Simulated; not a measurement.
# Which metal contacts 2H-WS2? The Schottky-Mott estimate

If a metal and one layer of 2H-WS2 lined up by their vacuum levels alone, the barrier for electrons would be the work function less the affinity, and that for holes the ionisation energy less the work function. What does that give for common contact metals?

**Method.** Plane waves with PAW datasets (the program's set soft_2), PBE. Layers: cell and atoms relaxed with a dispersion term, band edges read against the vacuum level. Here the gap is 1.92 eV, the ionisation energy 5.69 eV and the affinity 3.77 eV. Metals: relaxed slabs of 7 layers at the tabulated experimental lattice constant, Fermi-Dirac smearing of 0.1 eV, Ni with spin. Labels allow 0.1 eV either way.

What came out:

| metal | work function (eV) | barrier for electrons (eV) | barrier for holes (eV) | by the rule |
| --- | --- | --- | --- | --- |
| Sc(0001) | 3.59 | −0.18 | 2.10 | no barrier for electrons |
| Al(111) | 4.03 | 0.26 | 1.66 | favours electrons |
| Hf(0001) | 4.33 | 0.56 | 1.36 | favours electrons |
| Ti(0001) | 4.37 | 0.60 | 1.32 | favours electrons |
| Ag(111) | 4.49 | 0.72 | 1.20 | favours electrons |
| Mo(110) | 4.56 | 0.79 | 1.13 | favours electrons |
| Cu(111) | 4.82 | 1.05 | 0.87 | mid-gap |
| W(110) | 4.84 | 1.07 | 0.85 | favours holes |
| Ru(0001) | 5.01 | 1.24 | 0.68 | favours holes |
| Ni(111) | 5.06 | 1.29 | 0.63 | favours holes |
| Pd(111) | 5.24 | 1.47 | 0.45 | favours holes |
| Au(111) | 5.27 | 1.50 | 0.42 | favours holes |
| Pt(111) | 5.71 | 1.94 | −0.02 | at the valence edge |

**Answer.** By the rule the Fermi level lies over the conduction edge for 1, inside the gap for 11 and under the valence edge for 1 of the 13 metals. The middle of the gap lies 4.73 eV under the vacuum level: metals with a smaller work function favour electrons, those with a larger one holes. Worked for Cu(111): 4.82 − 3.77 = 1.05 eV and 5.69 − 4.82 = 0.87 eV, which add up to the gap, 1.92 eV.

What the numbers leave out: This is the limit without any interaction. A real contact lowers the metal's work function by compressing its electron tail, moves charge and can pin the Fermi level, so barriers at bonded contacts depend far less on the metal; van der Waals contacts come nearer to the rule. The layer is built from a prototype, and its stability was not tested. PBE gaps usually lie under quasiparticle gaps, which makes the two barriers together too small, and a missing barrier can be an artefact of that. Spin-orbit coupling is left out; in such layers it splits the valence bands and can move the edges by a tenth of an eV or more. The table is a selection: not every member that was run is listed.

Measured cost of this study's runs, whether or not they are used above, on shared hosts:

| run | level | formula | atoms | k-mesh | cutoff | hardware | runs | wall time |
| --- | --- | --- | --- | --- | --- | --- | --- | --- |
| cell relaxation | PBE-D3(BJ) | WS2 | 3 | 12×12×1 | 420 eV | 2 threads of Arm Neoverse V2 | 1 | 36 s |
| SCF, bands and DOS | PBE-D3(BJ) | WS2 | 3 | 18×18×1 | 420 eV | 2 threads of Arm Neoverse V2 | 1 | 11 s |
| SCF and bands | PBE-D3(BJ) | WS2 | 3 | 18×18×1 | 420 eV | 2 threads of Arm Neoverse V2 | 2 | 11 to 12 s each |
| SCF | PBE | Sc | 7 | 14×14×1 | 420 eV to 1350 eV | 2 threads of Intel Xeon 6975P-C (Granite Rapids) | 3 | 40 s to 3.2 min each |
| SCF | LDA | Sc | 7 | 14×14×1 | 420 eV to 1061.2 eV | 2 threads of Intel Xeon 6975P-C (Granite Rapids) | 2 | 42 s to 3.1 min each |
| SCF | PBEsol | Sc | 7 | 14×14×1 | 420 eV | 2 threads of Intel Xeon 6975P-C (Granite Rapids) | 1 | 42 s |
| SCF | RPBE | Sc | 7 | 14×14×1 | 420 eV | 2 threads of Intel Xeon 6975P-C (Granite Rapids) | 1 | 43 s |
| SCF | r2SCAN | Sc | 7 | 14×14×1 | 500 eV | 2 threads of Intel Xeon 6975P-C (Granite Rapids) | 1 | 67 s |
| relaxation of atoms | PBE | Sc | 7 | 14×14×1 | 420 eV | 2 threads of Intel Xeon 6975P-C (Granite Rapids) | 1 | 50 s |
| SCF | PBE | Al | 7 | 16×16×1 | 420 eV to 570 eV | 2 threads of Arm Neoverse V2 | 3 | 8.6 to 12 s each |
| SCF | LDA | Al | 7 | 16×16×1 | 420 eV to 598.7 eV | 2 threads of Arm Neoverse V2 | 2 | 8.1 to 12 s each |
| SCF | PBEsol | Al | 7 | 16×16×1 | 420 eV | 2 threads of Arm Neoverse V2 | 1 | 7.6 s |
| SCF | RPBE | Al | 7 | 16×16×1 | 420 eV | 2 threads of Arm Neoverse V2 | 1 | 7.6 s |
| SCF | r2SCAN | Al | 7 | 16×16×1 | 500 eV | 2 threads of Arm Neoverse V2 | 1 | 16 s |
| relaxation of atoms | PBE | Al | 7 | 16×16×1 | 420 eV | 2 threads of Arm Neoverse V2 | 1 | 13 s |
| SCF | PBE | Hf | 7 | 15×15×1 | 420 eV to 1230 eV | 4 threads of Intel Xeon 6975P-C (Granite Rapids) | 3 | 51 s to 2.9 min each |
| SCF | LDA | Hf | 7 | 15×15×1 | 420 eV to 789.1 eV | 4 threads of Intel Xeon 6975P-C (Granite Rapids) | 2 | 45 to 48 s each |
| SCF | PBEsol | Hf | 7 | 15×15×1 | 420 eV | 4 threads of Intel Xeon 6975P-C (Granite Rapids) | 1 | 49 s |
| SCF | RPBE | Hf | 7 | 15×15×1 | 420 eV | 4 threads of Intel Xeon 6975P-C (Granite Rapids) | 1 | 49 s |
| SCF | r2SCAN | Hf | 7 | 15×15×1 | 500 eV | 4 threads of Intel Xeon 6975P-C (Granite Rapids) | 1 | 85 s |
| relaxation of atoms | PBE | Hf | 7 | 15×15×1 | 420 eV | 4 threads of Intel Xeon 6975P-C (Granite Rapids) | 1 | 2.8 min |
| SCF | PBE, spin-orbit | Hf | 7 | 15×15×1 | 420 eV | 4 threads of Intel Xeon 6975P-C (Granite Rapids) | 1 | 5.3 min |
| SCF | PBE | Ti | 7 | 16×16×1 | 420 eV to 1230 eV | 2 threads of Arm Neoverse N1 | 3 | 63 s to 7.6 min each |
| SCF | LDA | Ti | 7 | 16×16×1 | 420 eV to 1142.9 eV | 2 threads of Arm Neoverse N1 | 2 | 63 s to 6.5 min each |
| SCF | PBEsol | Ti | 7 | 16×16×1 | 420 eV | 2 threads of Arm Neoverse N1 | 1 | 62 s |
| SCF | RPBE | Ti | 7 | 16×16×1 | 420 eV | 2 threads of Arm Neoverse N1 | 1 | 60 s |
| SCF | r2SCAN | Ti | 7 | 16×16×1 | 500 eV | 2 threads of Arm Neoverse N1 | 1 | 2.1 min |
| relaxation of atoms | PBE | Ti | 7 | 16×16×1 | 420 eV | 2 threads of Arm Neoverse N1 | 1 | 3.1 min |
| SCF | PBE | various | 7 | 16×16×1 to 18×18×1 | 420 eV to 1800 eV | 4 threads of Arm Neoverse N1 | 24 | 37 s to 23 min each |
| SCF | LDA | various | 7 | 16×16×1 to 18×18×1 | 420 eV to 1251.7 eV | 4 threads of Arm Neoverse N1 | 16 | 36 s to 5.9 min each |
| SCF | PBEsol | various | 7 | 16×16×1 to 18×18×1 | 420 eV | 4 threads of Arm Neoverse N1 | 8 | 37 s to 1.7 min each |
| SCF | RPBE | various | 7 | 16×16×1 to 18×18×1 | 420 eV | 4 threads of Arm Neoverse N1 | 8 | 36 s to 1.7 min each |
| SCF | r2SCAN | various | 7 | 16×16×1 to 18×18×1 | 500 eV | 4 threads of Arm Neoverse N1 | 8 | 73 s to 3.1 min each |
| relaxation of atoms | PBE | various | 7 | 16×16×1 to 18×18×1 | 420 eV | 4 threads of Arm Neoverse N1 | 8 | 82 s to 4.4 min each |
| SCF | PBE, spin-orbit | various | 7 | 16×16×1 to 17×17×1 | 420 eV | 4 threads of Arm Neoverse N1 | 7 | 4.8 to 13 min each |
| SCF | PBE, spin-polarised | Ni | 7 | 19×19×1 | 420 eV to 1400 eV | 4 threads of Arm Neoverse N1 | 2 | 2.9 to 15 min each |
| SCF | LDA, spin-polarised | Ni | 7 | 19×19×1 | 420 eV to 1333.4 eV | 4 threads of Arm Neoverse N1 | 2 | 3.7 to 14 min each |
| SCF | PBEsol, spin-polarised | Ni | 7 | 19×19×1 | 420 eV | 4 threads of Arm Neoverse N1 | 1 | 2.9 min |
| SCF | RPBE, spin-polarised | Ni | 7 | 19×19×1 | 420 eV | 4 threads of Arm Neoverse N1 | 1 | 2.8 min |
| SCF | r2SCAN, spin-polarised | Ni | 7 | 19×19×1 | 500 eV | 4 threads of Arm Neoverse N1 | 1 | 34 min |
| relaxation of atoms | PBE, spin-polarised | Ni | 7 | 19×19×1 | 420 eV | 4 threads of Arm Neoverse N1 | 1 | 4.9 min |
